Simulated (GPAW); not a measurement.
Computed results, one entry a study.

```
! title: A Ti chain with one bond drawn out: a series of junctions
! method: GPAW LCAO, PAW setups; Landauer transmission from Green's functions with principal layers (ASE), zero bias
! program: GPAW 26.7.0
! settings of one run: stretch 0.2 Å, DZP basis, LDA, grid spacing 0.2 Å, smearing width 0.1 eV, energies (-2, 2, 0.05) eV, broadening 0.0001 eV, 10 k-points along the leads, period 11.5 Å, temperature 77 K, bias (0.1, 0.2, 0.5, 1, 1.5, 2) V
! cost: 9 runs, 21 min in all on 1 thread of Arm Neoverse V2, shared host (the runs of this entry)
! notes: The geometry was built from estimated bond lengths and not relaxed, so the numbers describe this model structure. The run had no spin polarisation, so a magnetic state, which chains and small molecules with open shells often have, wasn’t tested. The currents use the zero-bias T(E) throughout, which holds only while the bias is small against the distance to the nearest feature. Within about eight thermal energies of the Fermi level ln T(E) bends sharply from one computed energy to the next, or the lead’s channel count changes, so the thermal averages, above all the thermopower, rest on an interpolation that may be rough. Atomic orbitals end short of the vacuum, so tunnelling across a wide gap comes out too low.
! conductance, first and last member: 3.90 and 0.285 G₀
! largest and smallest: 3.90 and 0.285 G₀
CELL_PARAMETERS angstrom
9.00000 0.00000 0.00000
0.00000 9.00000 0.00000
0.00000 0.00000 32.40000
ATOMIC_POSITIONS crystal
Ti 0.50000 0.50000 0.03549
Ti 0.50000 0.50000 0.10648
Ti 0.50000 0.50000 0.17747
Ti 0.50000 0.50000 0.24846
Ti 0.50000 0.50000 0.31944
Ti 0.50000 0.50000 0.39043
Ti 0.50000 0.50000 0.46142
Ti 0.50000 0.50000 0.53858
Ti 0.50000 0.50000 0.60957
Ti 0.50000 0.50000 0.68056
Ti 0.50000 0.50000 0.75154
Ti 0.50000 0.50000 0.82253
Ti 0.50000 0.50000 0.89352
Ti 0.50000 0.50000 0.96451
```

[Logs are printed without paths, hosts, clocks, repeated set-up lines and the standing remarks that a program may print on its own settings, such as how far it seeks lower states.]

[Hosts, paths, dates, database ids (printed as entryN), source tags and the programs' standing remarks are cut or masked in the printed files.]
